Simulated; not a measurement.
## Y on Pd(111): change of the work function

How does one ordered layer of Y (fcc site) change the work function of Pd(111), and what dipole does each adsorbate carry?

Program: an electronic-structure code. Level of theory: plane-wave DFT, PBE, built-in PAW, in the first sound run; inputs show where later runs differ. Results are calculated unless marked as measured.

### Step 1. Set-up

The cell holds 4 atoms: 4 Pd. Cell: a = 2.751 Å, b = 2.751 Å, c = 24.738 Å, α = 90.0°, β = 90.0°, γ = 60.0°. Vacuum lies along c.

### Step 2. The clean slab

The bare slab comes first, as the zero from which every change is counted. The two lowest layers are held at bulk places and the upper ones relax. The dipole correction removes the false field that a one-sided slab makes across the periodic vacuum, so each face gets a flat vacuum level of its own.

The input, input.yaml:

```yaml
crystal:
  lattice:
    - [2.7506453788, 0.0, 0.0]
    - [1.3753226894, 2.3821287749, 0.0]
    - [0.0, 0.0, 24.7376776414]
  atoms:
    - { symbol: Pd, position: [0.0, 0.0, 0.3638174986] }
    - { symbol: Pd, position: [0.3333333333, 0.3333333333, 0.4546058329] }
    - { symbol: Pd, position: [0.6666666667, 0.6666666667, 0.5453941671] }
    - { symbol: Pd, position: [0.0, 0.0, 0.6361825014] }
kpoints:
  mp_grid: { grid: [12, 12, 1] }
hamiltonian:
  xc: pbe
scf:
  occupations: { method: fermi_dirac, width: 0.1 }
  convergence: { dr2_threshold: 1.0e-08 }
efield:
  axis: 3
  dipole_correction: true
  ramp_position: 0.97
  ramp_width: 0.06
relax:
  f_tol: 0.02
  max_steps: 60
  constraints: [{ sites: [0, 1] }]
output:
  write_potential: true
  write_density: true
  volumetric_format: npy
```

Command:

```console
$ dft run input.yaml --threads 4 --pin off --max-ram 6144MiB --backend cpu --events-out ev --progress --plain --runs-dir out
```

Numbers of over 12 decimals in the logs are rounded to 6 here.

The program printed:

```text
Engine: dft, aarch64-unknown-linux-gnu
Pseudopotentials: kind: paw
Pseudopotential: Pd, paw, valence charge 18, recommended cutoff 420 eV (normal), Pd.paw
Functional definition: PBE
  parameter kappa = 0.804
  parameter beta = 0.066725
  exchange = pbe_x(kappa = kappa, mu = beta*pi^2/3)
  correlation = pbe_c(beta = beta)
Crystal: 4 atoms, lattice volume = 162.091 Å³
Basis set: ecut = 420 eV, 3173 PW (Γ), exchange–correlation on 40×40×360 points (8 copies of the dense FFT grid, shifted against one another)
Bands: 44, of which v1, the nominal top of the filled ones, is band 36 counted from 1 (35 counted from 0)
Symmetry: 6 space group operations
k-points: 19 of 144 (time reversal used)
Non-local potential: Pd, projectors of the file, l = 0: 2, l = 1: 2, l = 2: 2, l = 3: 1
PAW form: soft (Blöchl's): semilocal exchange-correlation on the pseudo side does not see the compensation charge
PAW one-centre angular grid: Pd, 590 points (default); XC on 64 Gauss nodes
Initial density: superposition of atomic densities (neutral atoms: chi_scale 0, normalization atom), corrected by the library's trained network
Initial wavefunctions: pseudopotential atomic-orbital guess
Functional: x = pbe(κ = 0.804, μ = 0.219515), c = pbe(β = 0.066725)
SCF iter   1: F=—  HF=-27890.455168 eV  |F-HF|=—  |Δ(HF+E_count)|=         —  Δρ=1.07e-2  dr2=1.28e0  ethr=1.77e-3  p=0.000 e·Å  D=6.33e-14 V/Å  ΔV_dip=-0.00 eV  dr2_dipole=3.98e-8  V_vac-E_F(+/−)=4.91/4.91 eV  ⟨swp⟩=8.8  Hψ=3801  notcnv=0  defer=5
efield: sawtooth ramp at fractional position 0.9700 (set: `efield.ramp_position`, or a place that a band, a saddle search or an elastic batch's reference lends), width 0.0600; the density the first Hamiltonian is built on has a dipole p = 0.000 e·Å; the dipole correction subtracts the counter field D = 6.33e-14 V/Å, which shifts the + side's vacuum level by -0.00 eV against the − side's; the planar-averaged density in the ramp window peaks in size at 1.0e-5 e/Å³
preconditioner: auto → LDOS  [metal: Δε(μ)=0.013 eV  Ē_g=7.392 eV  σ=0.100 eV  W_gap=0.03  n_scr=18 (ndim 8)  ℏωp=18.4 eV  f_vac=0.591  D(μ)=8.60/eV (n_scr^D=102)  β→1.0]
SCF iter   2: F=—  HF=-27890.433595 eV  |F-HF|=—  |Δ(HF+E_count)|=   2.16e-2  Δρ=7.31e-3  dr2=1.75e-1  ethr=1.77e-3  p=0.000 e·Å  D=1.46e-6 V/Å  ΔV_dip=-0.00 eV  dr2_dipole=8.38e-8  V_vac-E_F(+/−)=5.24/5.24 eV  ⟨swp⟩=2.3  Hψ=1056  notcnv=0  defer=19
SCF iter   3: F=—  HF=-27890.425870 eV  |F-HF|=—  |Δ(HF+E_count)|=   7.72e-3  Δρ=2.98e-3  dr2=1.13e-1  ethr=2.44e-4  p=-0.000 e·Å  D=-3.11e-6 V/Å  ΔV_dip=0.00 eV  dr2_dipole=6.94e-8  V_vac-E_F(+/−)=5.17/5.17 eV  ⟨swp⟩=2.2  Hψ=1106  notcnv=0  defer=23
SCF iter   4: F=—  HF=-27890.422740 eV  |F-HF|=—  |Δ(HF+E_count)|=   3.13e-3  Δρ=6.69e-4  dr2=1.33e-3  ethr=1.57e-4  p=-0.000 e·Å  D=-9.09e-6 V/Å  ΔV_dip=0.00 eV  dr2_dipole=1.18e-8  V_vac-E_F(+/−)=5.25/5.25 eV  ⟨swp⟩=1.6  Hψ=832  notcnv=0  defer=23
SCF iter   5: F=—  HF=-27890.423181 eV  |F-HF|=—  |Δ(HF+E_count)|=   4.40e-4  Δρ=1.74e-4  dr2=5.12e-5  ethr=1.85e-6  p=-0.000 e·Å  D=-1.19e-6 V/Å  ΔV_dip=0.00 eV  dr2_dipole=2.19e-10  V_vac-E_F(+/−)=5.25/5.25 eV  ⟨swp⟩=2.1  Hψ=1258  notcnv=0  defer=23
SCF iter   6: F=—  HF=-27890.423228 eV  |F-HF|=—  |Δ(HF+E_count)|=   4.68e-5  Δρ=4.92e-5  dr2=8.06e-6  ethr=7.11e-8  p=-0.000 e·Å  D=-9.58e-7 V/Å  ΔV_dip=0.00 eV  dr2_dipole=4.40e-11  V_vac-E_F(+/−)=5.24/5.24 eV  ⟨swp⟩=2.4  Hψ=1396  notcnv=0  defer=23
SCF iter   7: F=—  HF=-27890.423234 eV  |F-HF|=—  |Δ(HF+E_count)|=   6.22e-6  Δρ=1.81e-5  dr2=4.03e-7  ethr=1.12e-8  p=-0.000 e·Å  D=-6.40e-7 V/Å  ΔV_dip=0.00 eV  dr2_dipole=5.42e-12  V_vac-E_F(+/−)=5.24/5.24 eV  ⟨swp⟩=3.2  Hψ=1490  notcnv=0  defer=20
SCF iter   8: F=—  HF=-27890.423235 eV  |F-HF|=—  |Δ(HF+E_count)|=   1.67e-6  Δρ=6.07e-6  dr2=5.45e-8  ethr=5.59e-10  p=-0.000 e·Å  D=-2.91e-7 V/Å  ΔV_dip=0.00 eV  dr2_dipole=1.87e-13  V_vac-E_F(+/−)=5.24/5.24 eV  ⟨swp⟩=2.6  Hψ=1481  notcnv=0  defer=20
SCF iter   9: F=-27890.423236 eV  HF=-27890.423236 eV  |F-HF|=1.11e-8  |Δ(HF+E_count)|=   2.60e-7  Δρ=1.39e-6  dr2=5.22e-9  ethr=1.39e-11  p=-0.000 e·Å  D=-1.16e-7 V/Å  ΔV_dip=0.00 eV  dr2_dipole=3.34e-13  V_vac-E_F(+/−)=5.24/5.24 eV  ⟨swp⟩=9.9  Hψ=5842  notcnv=0
SCF 1 converged in 9 iterations: F = -27890.423236 eV  dr2 = 5.22e-9
  greatest PAW one-centre occupation: 0.999 electrons in one spin orbital (limit 2), on the Pd atom at site 3 (counted from 0), in its partial waves of l = 0
relax step   1: F+E_penalty+E_count = -27890.42323570 eV  Δ(F+E_penalty+E_count) = +0.000e0 eV  max|allowed force component| = 3.166e-1 eV/Å  Δτ_max = 0.0000 Å  (9 SCF iters, accepted)
Initial density: handed on by an earlier stage of this run
Initial wavefunctions: those handed on with the density
iter 1 solved again at ethr=2.12e-4 eV; its pass at ethr=3.10e-3 eV (dr2=1.53e-1 eV) is discarded
SCF iter   1: F=—  HF=-27890.473022 eV  |F-HF|=—  |Δ(HF+E_count)|=         —  Δρ=1.03e-2  dr2=1.69e-1  ethr=2.12e-4  p=-0.000 e·Å  D=-1.13e-6 V/Å  ΔV_dip=0.00 eV  dr2_dipole=2.24e-3  V_vac-E_F(+/−)=5.27/5.27 eV  ⟨swp⟩=1.9  Hψ=3276  notcnv=0  defer=23
efield: sawtooth ramp at fractional position 0.9700 (set: `efield.ramp_position`, or a place that a band, a saddle search or an elastic batch's reference lends), width 0.0600; the density the first Hamiltonian is built on has a dipole p = -0.000 e·Å; the dipole correction subtracts the counter field D = -1.13e-6 V/Å, which shifts the + side's vacuum level by +0.00 eV against the − side's; the planar-averaged density in the ramp window peaks in size at 5.9e-6 e/Å³
preconditioner: auto → LDOS  [metal: Δε(μ)=0.027 eV  Ē_g=7.480 eV  σ=0.100 eV  W_gap=0.07  n_scr=18 (ndim 8)  ℏωp=18.4 eV  f_vac=0.586  D(μ)=8.63/eV (n_scr^D=102)  β→1.0]
SCF iter   2: F=—  HF=-27890.485262 eV  |F-HF|=—  |Δ(HF+E_count)|=   1.22e-2  Δρ=8.04e-3  dr2=2.31e-1  ethr=2.12e-4  p=0.009 e·Å  D=1.02e-2 V/Å  ΔV_dip=-0.25 eV  dr2_dipole=2.06e-2  V_vac-E_F(+/−)=5.00/5.25 eV  ⟨swp⟩=3.1  Hψ=1628  notcnv=0  defer=23
SCF iter   3: F=—  HF=-27890.436933 eV  |F-HF|=—  |Δ(HF+E_count)|=   4.83e-2  Δρ=1.43e-3  dr2=7.38e-3  ethr=2.12e-4  p=-0.000 e·Å  D=-2.15e-5 V/Å  ΔV_dip=0.00 eV  dr2_dipole=1.42e-3  V_vac-E_F(+/−)=5.26/5.25 eV  ⟨swp⟩=2.2  Hψ=1432  notcnv=0  defer=23
SCF iter   4: F=—  HF=-27890.436372 eV  |F-HF|=—  |Δ(HF+E_count)|=   5.61e-4  Δρ=7.26e-4  dr2=1.35e-3  ethr=1.03e-5  p=-0.000 e·Å  D=-2.56e-4 V/Å  ΔV_dip=0.01 eV  dr2_dipole=1.69e-4  V_vac-E_F(+/−)=5.26/5.25 eV  ⟨swp⟩=2.6  Hψ=1517  notcnv=0  defer=23
[...]
SCF iter   9: F=—  HF=-27890.436094 eV  |F-HF|=—  |Δ(HF+E_count)|=   2.66e-6  Δρ=6.84e-6  dr2=2.04e-7  ethr=3.68e-9  p=-0.001 e·Å  D=-1.18e-3 V/Å  ΔV_dip=0.03 eV  dr2_dipole=1.76e-9  V_vac-E_F(+/−)=5.28/5.25 eV  ⟨swp⟩=1.6  Hψ=936  notcnv=0  defer=23
SCF iter  10: F=—  HF=-27890.436094 eV  |F-HF|=—  |Δ(HF+E_count)|=   1.41e-7  Δρ=2.35e-6  dr2=2.46e-8  ethr=2.84e-10  p=-0.001 e·Å  D=-1.18e-3 V/Å  ΔV_dip=0.03 eV  dr2_dipole=5.37e-10  V_vac-E_F(+/−)=5.28/5.25 eV  ⟨swp⟩=1.9  Hψ=1002  notcnv=0  defer=23
SCF iter  11: F=-27890.436094 eV  HF=-27890.436094 eV  |F-HF|=3.74e-9  |Δ(HF+E_count)|=   2.10e-8  Δρ=9.18e-7  dr2=4.35e-9  ethr=1.39e-11  p=-0.001 e·Å  D=-1.17e-3 V/Å  ΔV_dip=0.03 eV  dr2_dipole=3.31e-12  V_vac-E_F(+/−)=5.28/5.25 eV  ⟨swp⟩=9.2  Hψ=5443  notcnv=0
SCF 2 converged in 11 iterations: F = -27890.436094 eV  dr2 = 4.35e-9
  greatest PAW one-centre occupation: 0.999 electrons in one spin orbital (limit 2), on the Pd atom at site 0 (counted from 0), in its partial waves of l = 0
relax step   2: F+E_penalty+E_count = -27890.43609399 eV  Δ(F+E_penalty+E_count) = -1.286e-2 eV  max|allowed force component| = 1.195e-1 eV/Å  Δτ_max = 0.1491 Å  (11 SCF iters, accepted)
SCF iter   1: F=—  HF=-27890.441869 eV  |F-HF|=—  |Δ(HF+E_count)|=         —  Δρ=3.46e-3  dr2=5.32e-2  ethr=1.86e-4  p=-0.001 e·Å  D=-1.17e-3 V/Å  ΔV_dip=0.03 eV  dr2_dipole=1.25e-2  V_vac-E_F(+/−)=5.27/5.24 eV  ⟨swp⟩=3.7  Hψ=1882  notcnv=0  defer=23
efield: sawtooth ramp at fractional position 0.9700 (set: `efield.ramp_position`, or a place that a band, a saddle search or an elastic batch's reference lends), width 0.0600; the density the first Hamiltonian is built on has a dipole p = -0.001 e·Å; the dipole correction subtracts the counter field D = -1.17e-3 V/Å, which shifts the + side's vacuum level by +0.03 eV against the − side's; the planar-averaged density in the ramp window peaks in size at 4.1e-6 e/Å³
preconditioner: auto → LDOS  [metal: Δε(μ)=0.005 eV  Ē_g=7.445 eV  σ=0.100 eV  W_gap=0.01  n_scr=18 (ndim 8)  ℏωp=18.4 eV  f_vac=0.586  D(μ)=8.75/eV (n_scr^D=102)  β→1.0]
SCF iter   2: F=—  HF=-27890.442579 eV  |F-HF|=—  |Δ(HF+E_count)|=   7.10e-4  Δρ=2.46e-3  dr2=2.49e-2  ethr=7.39e-5  p=-0.004 e·Å  D=-4.16e-3 V/Å  ΔV_dip=0.10 eV  dr2_dipole=3.71e-3  V_vac-E_F(+/−)=5.35/5.25 eV  ⟨swp⟩=2.0  Hψ=1476  notcnv=0  defer=23
SCF iter   3: F=—  HF=-27890.438253 eV  |F-HF|=—  |Δ(HF+E_count)|=   4.33e-3  Δρ=5.40e-4  dr2=2.62e-3  ethr=3.45e-5  p=-0.001 e·Å  D=-7.90e-4 V/Å  ΔV_dip=0.02 eV  dr2_dipole=6.99e-4  V_vac-E_F(+/−)=5.27/5.25 eV  ⟨swp⟩=2.0  Hψ=1237  notcnv=0  defer=23
SCF iter   4: F=—  HF=-27890.438155 eV  |F-HF|=—  |Δ(HF+E_count)|=   9.79e-5  Δρ=2.67e-4  dr2=2.39e-4  ethr=3.65e-6  p=-0.001 e·Å  D=-8.37e-4 V/Å  ΔV_dip=0.02 eV  dr2_dipole=2.30e-5  V_vac-E_F(+/−)=5.27/5.25 eV  ⟨swp⟩=2.1  Hψ=1201  notcnv=0  defer=23
SCF iter   5: F=—  HF=-27890.438115 eV  |F-HF|=—  |Δ(HF+E_count)|=   3.95e-5  Δρ=6.91e-5  dr2=2.80e-5  ethr=3.32e-7  p=-0.001 e·Å  D=-7.61e-4 V/Å  ΔV_dip=0.02 eV  dr2_dipole=4.25e-6  V_vac-E_F(+/−)=5.27/5.25 eV  ⟨swp⟩=2.0  Hψ=1164  notcnv=0  defer=23
SCF iter   6: F=—  HF=-27890.438110 eV  |F-HF|=—  |Δ(HF+E_count)|=   5.40e-6  Δρ=3.89e-5  dr2=5.55e-6  ethr=3.89e-8  p=-0.001 e·Å  D=-7.43e-4 V/Å  ΔV_dip=0.02 eV  dr2_dipole=8.72e-8  V_vac-E_F(+/−)=5.27/5.25 eV  ⟨swp⟩=2.1  Hψ=1071  notcnv=0  defer=23
SCF iter   7: F=—  HF=-27890.438111 eV  |F-HF|=—  |Δ(HF+E_count)|=   7.73e-7  Δρ=2.04e-5  dr2=2.13e-6  ethr=7.71e-9  p=-0.001 e·Å  D=-7.64e-4 V/Å  ΔV_dip=0.02 eV  dr2_dipole=4.51e-11  V_vac-E_F(+/−)=5.27/5.25 eV  ⟨swp⟩=1.5  Hψ=905  notcnv=0  defer=23
SCF iter   8: F=—  HF=-27890.438111 eV  |F-HF|=—  |Δ(HF+E_count)|=   1.24e-7  Δρ=8.84e-6  dr2=3.85e-7  ethr=2.96e-9  p=-0.001 e·Å  D=-7.82e-4 V/Å  ΔV_dip=0.02 eV  dr2_dipole=1.60e-10  V_vac-E_F(+/−)=5.27/5.25 eV  ⟨swp⟩=1.6  Hψ=876  notcnv=0  defer=23
SCF iter   9: F=—  HF=-27890.438111 eV  |F-HF|=—  |Δ(HF+E_count)|=   1.19e-7  Δρ=2.87e-6  dr2=3.19e-8  ethr=5.34e-10  p=-0.001 e·Å  D=-7.82e-4 V/Å  ΔV_dip=0.02 eV  dr2_dipole=8.38e-11  V_vac-E_F(+/−)=5.27/5.25 eV  ⟨swp⟩=1.4  Hψ=891  notcnv=0  defer=23
SCF iter  10: F=-27890.438111 eV  HF=-27890.438111 eV  |F-HF|=9.16e-9  |Δ(HF+E_count)|=   6.29e-8  Δρ=1.13e-6  dr2=4.89e-9  ethr=1.39e-11  p=-0.001 e·Å  D=-7.77e-4 V/Å  ΔV_dip=0.02 eV  dr2_dipole=2.98e-11  V_vac-E_F(+/−)=5.27/5.25 eV  ⟨swp⟩=9.2  Hψ=5458  notcnv=0
SCF 3 converged in 10 iterations: F = -27890.438111 eV  dr2 = 4.89e-9
relax step   3: F+E_penalty+E_count = -27890.43811104 eV  Δ(F+E_penalty+E_count) = -2.017e-3 eV  max|allowed force component| = 1.002e-2 eV/Å  Δτ_max = 0.0431 Å  (10 SCF iters, accepted)
NSCF: frozen V_eff on 19 k-points
the band table was solved once a step of the walk had ended and its energy, with any forces and stress, was formed, with the checks that follow a solve (4649 applications of the Hamiltonian). They found nothing against the state; the energy, forces and stress were not computed again (output.eigenvalues in the input reference)
WARN: The input density's exchange-correlation potential varies sharply where the density is thin. Do not read a vacuum level from v_tot or v_xc, or from such a field of the output density. On a cell that repeats whose density bears no net charge and no dipole along the vacuum's axis use v_es (v_loc + v_h of the components); under efield.dipole_correction with no amplitude use v_es + v_field, which holds any external [...]
SCF converged after 10 iterations
Free energy (F): -27890.438111 eV
Harris-Foulkes:  -27890.438111 eV  (|F-HF|=9.16e-9)
Internal energy: -27890.160758 eV  (E = F + TS)
E sigma→0 (E₀):  -27890.299434 eV
Entropy (-TS):   -0.277353 eV (-69.338 meV/atom)
Fermi energy:    3.865219 eV
Dipole field:    D = -0.000785 V/Å  (p = -0.000703 e·Å, saw-weighted, corrected)
Work function:   Φ+ = 5.2682 eV   Φ− = 5.2488 eV
Levels:          The Fermi level and band energies are counted from a zero that moves with the ramp; work functions are not
--- Per-component energies (eV) ---
  E_band       = -1676.700702
  E_kinetic    = 2053.458325
  E_local      = -127765.330083  (includes V_loc(G=0)·N_el)
  E_nonlocal   = 869.748792
  E_hartree    = 62664.015493
  E_xc         = -672.789627
  E_vxc        = -843.766960  (∫ρ·V_xc dr)
  E_paw        = -15001.631603  (= ΣΔE_a)
  E_vpaw       = -1318.850886  (= ΣTr[D̂ρ^β])
  E_aug_tail   = 0.000881  (compensation charges beyond the density's cutoff)
  E_efield     = 0.000000  (sawtooth field / dipole correction)
  E_vefield    = 0.002178  (∫n·V_field dr)
  E_ewald      = 49962.367064
  E_smearing   = -0.277353  (= −TS)
  E_closure    = 0.000000  (closes the sum)
  Σ components = -27890.438111   (vs F -27890.438111, Δ=0.00e0)
--- Forces (eV/Å), atoms counted from 1 ---
  atom   1  Pd     0.00000000    -0.00000000    -0.31322261
  atom   2  Pd     0.00000000    -0.00000000     0.30972249
  atom   3  Pd     0.00000000     0.00000000    -0.00649871
  atom   4  Pd    -0.00000000     0.00000000     0.01001647
  max |Σ_I F_I| component: 1.76e-5 eV/Å
--- Band table (eV; the first three rows and the last of 19) ---
  k-point 0: bands = [... 32 lower, 2.6989, 2.9476, 2.9476, 3.4679, 3.4679, 3.7710, 3.7710, 4.2819, ... 4 higher]
  k-point 1: bands = [... 32 lower, 2.6192, 2.9508, 2.9602, 3.1225, 3.4642, 3.5262, 3.7785, 4.8762, ... 4 higher]
  k-point 2: bands = [... 32 lower, 2.5130, 2.5291, 2.9094, 2.9320, 3.4494, 3.7948, 4.0102, 5.8227, ... 4 higher]
  k-point 18: bands = [... 32 lower, 3.3435, 3.5770, 3.6104, 3.6222, 10.1875, 10.3728, 10.3815, 11.0947, ... 4 higher]
--- Relaxed structure (3 steps of the walk, 3 accepted, 0 SCFs on fresh bases) ---
  F+E_penalty+E_count = -27890.43811104 eV   max|allowed force component| = 1.002e-2 eV/Å
  atoms:
    - { symbol: Pd, position: [0.0, 0.0, 0.3638174986] }
    - { symbol: Pd, position: [0.333333, 0.333333, 0.454606] }
    - { symbol: Pd, position: [0.666667, 0.666667, 0.547339] }
    - { symbol: Pd, position: [0, 0, 0.640465] }
```

It took 8.7 s on 4 threads of Arm Neoverse V2, shared host; peak memory 0.48 GiB; 33 s of CPU time.

The steps of the relaxation:

```csv
step,energy less that of the first step (eV),largest force component (eV/Å)
1,0.0000,0.3166
2,-0.0129,0.1195
3,-0.0149,0.0100
```

The run keeps the 6 symmetry operations that it works with, so distortions that break them were not tested.

The atoms that moved most (Å):

```
atom     dx     dy     dz  length
 Pd4  0.000  0.000  0.106   0.106
 Pd3  0.000  0.000  0.048   0.048
```

Numbers from this step:

```yaml
energy_at_zero_smearing: -27890.2994 eV
work_function_upper_face: 5.268 eV
dipole_along_the_normal: -7.03e-4 e·Å
```

Running mean over 2.246 Å of the planar mean; the ramp of the sawtooth is left out. Electron's electrostatic potential energy less the Fermi level against z:

```
z (Å)  electron's electrostatic potential energy less the Fermi level (eV)
    4                                                                 5.25
    5                                                                 5.25
    6                                                                 5.19
    7                                                                 4.40
    8                                                                -3.11
    9                                                                -8.25
   10                                                                -8.48
   11                                                                -8.56
   12                                                                -8.24
   13                                                                -8.35
   14                                                                -8.28
   15                                                                -7.94
   16                                                                -8.01
   17                                                                -1.45
   18                                                                 4.73
   19                                                                 5.23
   20                                                                 5.27
   21                                                                 5.27
```

The relaxation took 3 steps and lowered the energy by 0.015 eV; the largest force on the free atoms ends at 0.010 eV/Å.

The work function of the upper face is 5.27 eV.

[end of part 1 of 4]

[Logs are printed without paths, hosts, clocks, repeated set-up lines and the standing remarks that a program may print on its own settings, such as how far it seeks lower states.]

[Hosts, paths, dates, database ids (printed as entryN), source tags and the programs' standing remarks are cut or masked in the printed files.]

[Maps of the electrostatic potential energy from the program leave out the sawtooth potential of an applied field or a dipole correction, so their vacuum need not be flat; planar profiles and work functions include it.]
